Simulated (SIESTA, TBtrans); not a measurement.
## 5 atomic layers of AlAs(001), As-terminated, between Fe(100) leads (relaxed at zero bias, lead layers held): electron transport

A study of how the conductance of 5 atomic layers of AlAs(001), As-terminated, between Fe(100) leads (relaxed at zero bias, lead layers held) changes with the level of theory. The current runs along the third cell vector; the first and last atoms are layers of the leads.

Method: PBE, numerical atomic orbitals (DZP), PseudoDojo norm-conserving files converted to PSML; other levels are named step by step, in the first sound run; inputs show where later runs differ, in SIESTA 5.4.2 and TBtrans 5.4.2.

### 1. Starting point

The cell holds 39 atoms: 34 Fe, 3 As and 2 Al. Cell: a = 4.002 Å, b = 4.002 Å, c = 31.722 Å, α = 90.0°, β = 90.0°, γ = 90.0°. Regions: left electrode layer, 12 atoms (12 Fe); scattering region, 15 atoms (10 Fe, 3 As and 2 Al); right electrode layer, 12 atoms (12 Fe). The structure's axis is c.

### 2. Relaxation with the leads held

The cell was put together by a script, and a conductance hangs on how the channel binds, so the channel relaxes first, in a cell of fixed length. The input lists the atoms that are held; the electrode layers are among them, since they must match the electrode run.

File RELAX.fdf:

```
SystemLabel RELAX
NumberOfAtoms 39
NumberOfSpecies 3
%block ChemicalSpeciesLabel
  1 26 Fe
  2 33 As
  3 13 Al
%endblock ChemicalSpeciesLabel
LatticeConstant 1.0 Ang
%block LatticeVectors
  4.002224 0.000000 0.000000
  0.000000 4.002224 0.000000
  0.000000 0.000000 31.721556
%endblock LatticeVectors
AtomicCoordinatesFormat Ang
%block AtomicCoordinatesAndAtomicSpecies
  0.000000 0.000000 0.707500 1
  2.001112 2.001112 0.707500 1
  2.001112 0.000000 2.122500 1
  0.000000 2.001112 2.122500 1
  0.000000 0.000000 3.537500 1
  2.001112 2.001112 3.537500 1
  2.001112 0.000000 4.952500 1
  0.000000 2.001112 4.952500 1
  0.000000 0.000000 6.367500 1
  2.001112 2.001112 6.367500 1
  2.001112 0.000000 7.782500 1
  0.000000 2.001112 7.782500 1
  0.000000 0.000000 9.197500 1
  2.001112 2.001112 9.197500 1
  2.001112 0.000000 10.612500 1
  0.000000 2.001112 10.612500 1
  0.000000 0.000000 12.256778 2
  2.001112 0.000000 13.705028 3
  2.001112 2.001112 15.153278 2
  0.000000 2.001112 16.601528 3
  0.000000 0.000000 18.049778 2
  2.001112 0.000000 19.694056 1
  0.000000 2.001112 19.694056 1
  0.000000 0.000000 21.109056 1
  2.001112 2.001112 21.109056 1
  2.001112 0.000000 22.524056 1
  0.000000 2.001112 22.524056 1
  0.000000 0.000000 23.939056 1
  2.001112 2.001112 23.939056 1
  2.001112 0.000000 25.354056 1
  0.000000 2.001112 25.354056 1
  0.000000 0.000000 26.769056 1
  2.001112 2.001112 26.769056 1
  2.001112 0.000000 28.184056 1
  0.000000 2.001112 28.184056 1
  0.000000 0.000000 29.599056 1
  2.001112 2.001112 29.599056 1
  2.001112 0.000000 31.014056 1
  0.000000 2.001112 31.014056 1
%endblock AtomicCoordinatesAndAtomicSpecies
%block DM.InitSpin
  1 2.50
  2 2.50
  3 2.50
  4 2.50
  5 2.50
  6 2.50
  7 2.50
  8 2.50
  9 2.50
  10 2.50
  11 2.50
  12 2.50
  13 2.50
  14 2.50
  15 2.50
  16 2.50
  22 2.50
  23 2.50
  24 2.50
  25 2.50
  26 2.50
  27 2.50
  28 2.50
  29 2.50
  30 2.50
  31 2.50
  32 2.50
  33 2.50
  34 2.50
  35 2.50
  36 2.50
  37 2.50
  38 2.50
  39 2.50
%endblock DM.InitSpin
XC.Functional GGA
XC.Authors PBE
PAO.BasisSize DZP
PAO.EnergyShift 0.01 Ry
PAO.SplitNorm 0.15
Mesh.Cutoff 200 Ry
ElectronicTemperature 1200 K
Spin polarized
MaxSCFIterations 100
SCF.MustConverge false
SCF.DM.Tolerance 0.001
SCF.H.Tolerance 0.01 eV
SCF.Mixer.Method Pulay
SCF.Mixer.Weight 0.1
SCF.Mixer.History 8
WriteMullikenPop 1
%block kgrid.MonkhorstPack
  3 0 0 0.0
  0 3 0 0.0
  0 0 1 0.0
%endblock kgrid.MonkhorstPack
MD.TypeOfRun Broyden
MD.Steps 14
MD.MaxForceTol 0.1 eV/Ang
MD.MaxDispl 0.15 Ang
Geometry.Must.Converge false
WriteForces true
WriteMDXmol true
%block Geometry.Constraints
  atom [1 -- 12]
  atom [28 -- 39]
%endblock Geometry.Constraints
```

Started as:

```
$ OMP_NUM_THREADS=1 mpirun -n 8 siesta RELAX.fdf > relax.out
```

Output:

```text
[set-up: chosen lines alone; mixer, timer, moment and ruler lines and repeats of a warning are left out throughout]
                           *  WELCOME TO SIESTA  *
reinit: Reading from file RELAX.fdf
reinit: System Label: RELAX
Semicore shell(s) with  8 electrons included in the valence for Fe
Semicore shell(s) with 10 electrons included in the valence for As
%block PAO.Basis                 # Define Basis set
# WARNING: This information might be incomplete!
Fe                    5                    # Species label, number of l-shells
 n=3   0   1                         # n, l, Nzeta
   2.379
   1.000
 n=4   0   2                         # n, l, Nzeta
   6.575      4.796
   1.000      1.000
 n=3   1   1                         # n, l, Nzeta
   2.635
   1.000
 n=4   1   1                         # n, l, Nzeta
   6.575
   1.000
 n=3   2   2                         # n, l, Nzeta
   4.098      2.575
   1.000      1.000
As                    4                    # Species label, number of l-shells
 n=4   0   2                         # n, l, Nzeta
   4.878      3.442
   1.000      1.000
 n=4   1   2                         # n, l, Nzeta
   6.330      4.543
   1.000      1.000
 n=3   2   1                         # n, l, Nzeta
   2.547
   1.000
 n=4   2   1                         # n, l, Nzeta
   6.330
   1.000
Al                    2                    # Species label, number of l-shells
 n=3   0   2                         # n, l, Nzeta
   6.130      4.449
   1.000      1.000
 n=3   1   2 P   1                   # n, l, Nzeta, Polarization, NzetaPol
   7.969      5.883
   1.000      1.000
%endblock PAO.Basis
siesta: System type = bulk
initatomlists: Number of atoms, orbitals, and projectors:     39   726   702
redata: Spin configuration                          = collinear
redata: Mesh Cutoff                                 =   200.0000 Ry
redata: Max. number of SCF Iter                     =      100
Total number of electrons:   595.000000
siesta: k-grid: Number of k-points = 5
  [ 1 -- 12 ]
  [ 28 -- 39 ]
                        Begin Broyden opt. move =      0
Attempting to read DM from file... Failed...
InitMesh: MESH = 36 x 36 x 270 = 349920
InitMesh: Mesh cutoff (required, used) =   200.000   200.226 Ry
[...]
iscf     Eharris(eV)        E_KS(eV)     FreeEng(eV)     dDmax    Ef(eV) dHmax(eV)
   scf:    1  -124169.139142  -124568.352567  -124569.642183  0.502412 -2.221642 31.552692
   scf:    2  -117690.797833  -122397.818937  -122399.040649  0.252730 -3.396406281.011764
   scf:    3  -118368.374150  -123529.155048  -123530.611233  0.506280 -3.155880232.609426
   scf:    4  -124383.265973  -124436.323954  -124437.550810  0.173812 -3.218630 64.752739
   scf:    5  -124639.330839  -124670.022452  -124671.200465  0.271901 -3.396619 22.233044
   scf:    6  -124392.321589  -124590.149990  -124591.309586  0.126784 -3.470054 68.650260
   scf:    7  -124616.504234  -124664.170395  -124665.285310  0.201476 -3.781603 32.984881
   scf:    8  -124683.176814  -124693.229276  -124694.390211  0.131420 -4.314325 25.274967
   scf:    9  -124699.856296  -124704.451555  -124705.635066  0.073227 -4.373894 11.423849
   scf:   10  -124697.969391  -124706.094927  -124707.306793  0.085077 -4.342166  7.008419
   scf:   11  -124703.718095  -124707.345058  -124708.528693  0.056216 -4.383976  5.561208
   scf:   12  -124708.635243  -124708.131353  -124709.320178  0.011858 -4.394877  2.989475
[... 128 or more further cycles, with the geometry moves between them ...]
   scf:   18  -124708.784998  -124708.784976  -124709.914334  0.000086 -4.358384  0.015743
   scf:   19  -124708.784977  -124708.784982  -124709.914336  0.000083 -4.358392  0.022416
   scf:   20  -124708.784798  -124708.784943  -124709.914230  0.000247 -4.358370  0.071817
   scf:   21  -124708.784945  -124708.784998  -124709.914342  0.000324 -4.358415  0.017356
   scf:   22  -124708.784998  -124708.784999  -124709.914344  0.000064 -4.358423  0.017063
   scf:   23  -124708.785003  -124708.785002  -124709.914348  0.000074 -4.358433  0.015203
   scf:   24  -124708.785024  -124708.785014  -124709.914349  0.000047 -4.358446  0.012392
   scf:   25  -124708.785047  -124708.785032  -124709.914362  0.000304 -4.358498  0.014125
   scf:   26  -124708.785115  -124708.785078  -124709.914359  0.000100 -4.358535  0.011100
   scf:   27  -124708.785025  -124708.785056  -124709.914371  0.000201 -4.358551  0.010247
   scf:   28  -124708.785065  -124708.785071  -124709.914357  0.000985 -4.358736  0.034975
   scf:   29  -124708.785027  -124708.785060  -124709.914375  0.000821 -4.358576  0.008586
SCF Convergence by DM+H criterion
max |DM_out - DM_in|         :     0.0008212883
max |H_out - H_in|      (eV) :     0.0085858479
SCF cycle converged after 29 iterations
[...]
siesta: E_KS(eV) =          -124708.7851
[...]
Max    0.080788    constrained
[...]
[... cut ...]
[...]
outcoor: Relaxed atomic coordinates (Ang):
[...]
siesta: Final energy (eV):
siesta:  Band Struct. =  -21084.973852
siesta:       Kinetic =   59607.911355
siesta:       Hartree =  162545.375160
siesta:         Edftu =       0.000000
siesta:       Eso     =       0.000000
siesta:    Ext. field =       0.000000
siesta:         Exch. =  -17461.517517
siesta:         Corr. =    -999.013168
siesta:     Bulk bias =       0.000000
siesta:   Exch.-corr. =  -18460.530685
siesta:  Ion-electron = -387886.062425
siesta:       Ion-ion =   59484.521535
siesta:       Ekinion =       0.000000
siesta: D3 dispersion =       0.000000
siesta:         Total = -124708.785060
siesta:         Fermi =      -4.358576
[...]
WARNING: BASIS_ENTHALPY and BASIS_HARRIS_ENTHALPY files are deprecated. They will be removed in future releases.
[...]
Job completed
Job completed
```

The job ended after 12 min (8 MPI ranks of Arm Neoverse V1, shared host; peak memory 1.9 GiB).

Step by step:

```
step  energy less that of the first step (eV)
   1                                   0.0000
   2                                  -0.0232
   3                                  -0.0676
   4                                  -0.0709
```

The atoms that moved most (Å):

```
atom     dx     dy      dz  length
As17  0.000  0.000  -0.068   0.068
As21  0.000  0.000   0.067   0.067
Fe16  0.000  0.000   0.049   0.049
Fe22  0.000  0.000  -0.049   0.049
Al20  0.000  0.000  -0.011   0.011
Al18  0.000  0.000   0.010   0.010
Fe25  0.000  0.000   0.010   0.010
Fe23  0.000  0.000   0.010   0.010
```

The relaxed structure:

```xyz
39
Lattice="4.0022 0.0000 0.0000 0.0000 4.0022 0.0000 0.0000 0.0000 31.7216" Properties=species:S:1:pos:R:3 pbc="T T T"
Fe    0.0000    0.0000    0.7075
Fe    2.0011    2.0011    0.7075
Fe    2.0011    0.0000    2.1225
Fe    0.0000    2.0011    2.1225
Fe    0.0000    0.0000    3.5375
Fe    2.0011    2.0011    3.5375
Fe    2.0011    0.0000    4.9525
Fe    0.0000    2.0011    4.9525
Fe    0.0000    0.0000    6.3675
Fe    2.0011    2.0011    6.3675
Fe    2.0011    0.0000    7.7825
Fe    0.0000    2.0011    7.7825
Fe    0.0000    0.0000    9.1935
Fe    2.0011    2.0011    9.1906
Fe    2.0011    0.0000   10.6044
Fe    0.0000    2.0011   10.6615
As    0.0000    0.0000   12.1892
Al    2.0011    0.0000   13.7152
As    2.0011    2.0011   15.1528
Al    0.0000    2.0011   16.5910
As    0.0000    0.0000   18.1171
Fe    2.0011    0.0000   19.6455
Fe    0.0000    2.0011   19.7036
Fe    0.0000    0.0000   21.1156
Fe    2.0011    2.0011   21.1188
Fe    2.0011    0.0000   22.5297
Fe    0.0000    2.0011   22.5319
Fe    0.0000    0.0000   23.9391
Fe    2.0011    2.0011   23.9391
Fe    2.0011    0.0000   25.3541
Fe    0.0000    2.0011   25.3541
Fe    0.0000    0.0000   26.7691
Fe    2.0011    2.0011   26.7691
Fe    2.0011    0.0000   28.1841
Fe    0.0000    2.0011   28.1841
Fe    0.0000    0.0000   29.5991
Fe    2.0011    2.0011   29.5991
Fe    2.0011    0.0000   31.0141
Fe    0.0000    2.0011   31.0141
```

Numbers from this step:

- free energy: -124709.9144 eV
- Fermi energy: -4.359 eV
- orbitals: 726
- largest force component on a free atom: 0.08079 eV/Å
- geometry steps: 5

Mulliken moment by element, in μB:

```
element  atoms   mean  spread (r.m.s.)  least  largest
     Fe     34   2.30             0.14   2.21     2.67
     As      3  -0.05             0.05  -0.09     0.01
     Al      2   0.04             0.00   0.04     0.04
```

The atoms farthest from the mean of their element:

```
atom        x, y, z (Å)  Mulliken moment (μB)
Fe15  2.00, 0.00, 10.60                  2.67
Fe23  0.00, 2.00, 19.70                  2.67
Fe22  2.00, 0.00, 19.65                  2.62
Fe16  0.00, 2.00, 10.66                  2.62
Fe25  2.00, 2.00, 21.12                  2.42
Fe14   2.00, 2.00, 9.19                  2.42
 Fe8   0.00, 2.00, 4.95                  2.21
 Fe7   2.00, 0.00, 4.95                  2.21
```

The path lists 4 of the run's 5 geometries; the energy of the last one is missing from the table. From the first geometry to the last the energy changes by -0.0787 eV.

### 3. One principal layer of the lead

This step: PBE, numerical atomic orbitals (DZP), PseudoDojo norm-conserving files converted to PSML; periodic bulk run (SIESTA 5.4.2).

System of this step: principal layer of the lead. The cell holds 12 atoms: 12 Fe. Cell: a = 4.002 Å, b = 4.002 Å, c = 8.490 Å, α = 90.0°, β = 90.0°, γ = 90.0°. The structure's axis is c.

The half-infinite leads enter through self-energies, which come from the Hamiltonian of one bulk principal layer. This run also gives the lead's Fermi level, to which the junction is matched.

File ELEC.fdf:

```
SystemLabel ELEC
NumberOfAtoms 12
NumberOfSpecies 3
%block ChemicalSpeciesLabel
  1 26 Fe
  2 33 As
  3 13 Al
%endblock ChemicalSpeciesLabel
LatticeConstant 1.0 Ang
%block LatticeVectors
  4.002224 0.000000 0.000000
  0.000000 4.002224 0.000000
  0.000000 0.000000 8.490000
%endblock LatticeVectors
AtomicCoordinatesFormat Ang
%block AtomicCoordinatesAndAtomicSpecies
  0.000000 0.000000 0.707500 1
  2.001112 2.001112 0.707500 1
  2.001112 0.000000 2.122500 1
  0.000000 2.001112 2.122500 1
  0.000000 0.000000 3.537500 1
  2.001112 2.001112 3.537500 1
  2.001112 0.000000 4.952500 1
  0.000000 2.001112 4.952500 1
  0.000000 0.000000 6.367500 1
  2.001112 2.001112 6.367500 1
  2.001112 0.000000 7.782500 1
  0.000000 2.001112 7.782500 1
%endblock AtomicCoordinatesAndAtomicSpecies
%block DM.InitSpin
  1 2.50
  2 2.50
  3 2.50
  4 2.50
  5 2.50
  6 2.50
  7 2.50
  8 2.50
  9 2.50
  10 2.50
  11 2.50
  12 2.50
%endblock DM.InitSpin
XC.Functional GGA
XC.Authors PBE
PAO.BasisSize DZP
PAO.EnergyShift 0.01 Ry
PAO.SplitNorm 0.15
Mesh.Cutoff 300 Ry
ElectronicTemperature 300 K
Spin polarized
MaxSCFIterations 200
SCF.MustConverge true
SCF.DM.Tolerance 0.0001
SCF.H.Tolerance 0.001 eV
SCF.Mixer.Method Pulay
SCF.Mixer.Weight 0.05
SCF.Mixer.History 10
WriteMullikenPop 1
%block kgrid.MonkhorstPack
  6 0 0 0.0
  0 6 0 0.0
  0 0 12 0.0
%endblock kgrid.MonkhorstPack
Diag.ParallelOverK true
TS.HS.Save true
TS.DE.Save true
```

Started as:

```
$ OMP_NUM_THREADS=1 mpirun -n 8 siesta ELEC.fdf > periodic.lead.out
```

Output:

```text
[set-up: chosen lines alone; mixer, timer, moment and ruler lines and repeats of a warning are left out throughout]
                           *  WELCOME TO SIESTA  *
reinit: Reading from file ELEC.fdf
reinit: System Label: ELEC
Semicore shell(s) with  8 electrons included in the valence for Fe
Semicore shell(s) with 10 electrons included in the valence for As
%block PAO.Basis                 # Define Basis set
# WARNING: This information might be incomplete!
Fe                    5                    # Species label, number of l-shells
 n=3   0   1                         # n, l, Nzeta
   2.379
   1.000
 n=4   0   2                         # n, l, Nzeta
   6.575      4.796
   1.000      1.000
 n=3   1   1                         # n, l, Nzeta
   2.635
   1.000
 n=4   1   1                         # n, l, Nzeta
   6.575
   1.000
 n=3   2   2                         # n, l, Nzeta
   4.098      2.575
   1.000      1.000
As                    4                    # Species label, number of l-shells
 n=4   0   2                         # n, l, Nzeta
   4.878      3.442
   1.000      1.000
 n=4   1   2                         # n, l, Nzeta
   6.330      4.543
   1.000      1.000
 n=3   2   1                         # n, l, Nzeta
   2.547
   1.000
 n=4   2   1                         # n, l, Nzeta
   6.330
   1.000
Al                    2                    # Species label, number of l-shells
 n=3   0   2                         # n, l, Nzeta
   6.130      4.449
   1.000      1.000
 n=3   1   2 P   1                   # n, l, Nzeta, Polarization, NzetaPol
   7.969      5.883
   1.000      1.000
%endblock PAO.Basis
siesta: System type = bulk
initatomlists: Number of atoms, orbitals, and projectors:     12   228   216
redata: Spin configuration                          = collinear
redata: Mesh Cutoff                                 =   300.0000 Ry
redata: Max. number of SCF Iter                     =      200
Total number of electrons:   192.000000
siesta: k-grid: Number of k-points = 240
Attempting to read DM from file... Failed...
InitMesh: MESH = 48 x 48 x 90 = 207360
InitMesh: Mesh cutoff (required, used) =   300.000   310.579 Ry
[...]
iscf     Eharris(eV)        E_KS(eV)     FreeEng(eV)     dDmax    Ef(eV) dHmax(eV)
   scf:    1   -40762.544081   -40880.024378   -40880.044632  0.476483 -2.216763 11.382260
   scf:    2   -40898.019531   -40889.247232   -40889.270209  0.043754 -2.578233  9.795123
   scf:    3   -40921.510044   -40915.604597   -40915.634112  0.238028 -4.828814  0.719027
   scf:    4   -40915.301884   -40915.642905   -40915.673283  0.023553 -4.565821  0.839085
   scf:    5   -40916.151918   -40915.890375   -40915.919462  0.038022 -4.657958  0.258410
   scf:    6   -40915.930461   -40915.914715   -40915.943966  0.004598 -4.704179  0.086423
   scf:    7   -40915.912724   -40915.917021   -40915.946484  0.008987 -4.748558  0.094943
   scf:    8   -40915.920448   -40915.919675   -40915.948928  0.001899 -4.727437  0.006093
   scf:    9   -40915.919744   -40915.919717   -40915.948949  0.000374 -4.728398  0.003354
   scf:   10   -40915.919711   -40915.919714   -40915.948948  0.000023 -4.728473  0.003535
   scf:   11   -40915.919717   -40915.919715   -40915.948949  0.000012 -4.728468  0.003492
   scf:   12   -40915.919753   -40915.919735   -40915.948951  0.000126 -4.727093  0.000810
mix: Pulay -- inversion failed, > SVD [rank/size] 7 / 9
   scf:   13   -40915.919733   -40915.919734   -40915.948951  0.000009 -4.727110  0.000733
SCF Convergence by DM+H criterion
max |DM_out - DM_in|         :     0.0000090428
max |H_out - H_in|      (eV) :     0.0007326963
SCF cycle converged after 13 iterations
[...]
siesta: E_KS(eV) =           -40915.9197
[...]
Max    0.000000    constrained
[...]
siesta: Final energy (eV):
siesta:  Band Struct. =   -6998.887456
siesta:       Kinetic =   18810.430183
siesta:       Hartree =    9997.167216
siesta:         Edftu =       0.000000
siesta:       Eso     =       0.000000
siesta:    Ext. field =       0.000000
siesta:         Exch. =   -5493.551747
siesta:         Corr. =    -315.207046
siesta:     Bulk bias =       0.000000
siesta:   Exch.-corr. =   -5808.758793
siesta:  Ion-electron =  -39971.668689
siesta:       Ion-ion =  -23943.089651
siesta:       Ekinion =       0.000000
siesta: D3 dispersion =       0.000000
siesta:         Total =  -40915.919734
siesta:         Fermi =      -4.727110
[...]
WARNING: BASIS_ENTHALPY and BASIS_HARRIS_ENTHALPY files are deprecated. They will be removed in future releases.
[...]
Mulliken Atomic Populations:
Atom #   charge [q] valence [e]      Sz [e]  Species
     1     0.000000   16.000000    2.223468  Fe
     2     0.000000   16.000000    2.223468  Fe
     3     0.000000   16.000000    2.223468  Fe
     4    -0.000000   16.000000    2.223468  Fe
     5     0.000000   16.000000    2.223468  Fe
     6    -0.000000   16.000000    2.223468  Fe
     7     0.000000   16.000000    2.223468  Fe
     8    -0.000000   16.000000    2.223468  Fe
     9     0.000000   16.000000    2.223468  Fe
    10    -0.000000   16.000000    2.223468  Fe
    11    -0.000000   16.000000    2.223468  Fe
    12    -0.000000   16.000000    2.223468  Fe
-------------------------------------------
 Total    -0.000000               26.681613
[...]
Job completed
Job completed
```

It took 55 s on 8 MPI ranks; peak memory 1.7 GiB.

This step gave:

- free energy: -40915.9490 eV
- Fermi energy: -4.727 eV
- orbitals: 228
- largest coupling past the next principal layer: 0 eV

Mulliken moment by atom:

```
atom  Mulliken moment (μB)
 Fe1                  2.22
 Fe2                  2.22
 Fe3                  2.22
 Fe4                  2.22
 Fe5                  2.22
 Fe6                  2.22
 Fe7                  2.22
 Fe8                  2.22
 Fe9                  2.22
Fe10                  2.22
Fe11                  2.22
Fe12                  2.22
```

SIESTA lists orbital radii in bohr. The longest on the lead's atoms, 6.58 bohr, is 3.48 Å, so two such orbitals overlap up to 6.96 Å; the nearest atoms of layers two apart are 10.11 Å apart. The projectors of the pseudopotentials let the Hamiltonian reach a little farther than the overlap.

A principal layer may touch only the next one. The stored Hamiltonian has no element past the next layer.

(Continued in part 2 of 4.)

[Logs are printed without paths, hosts, clocks, repeated set-up lines and the standing remarks that a program may print on its own settings, such as how far it seeks lower states.]

[Hosts, paths, dates, database ids (printed as entryN), source tags and the programs' standing remarks are cut or masked in the printed files.]

[The hand estimate by Mott's formula is printed only where it lies within 25 % of the full integral.]
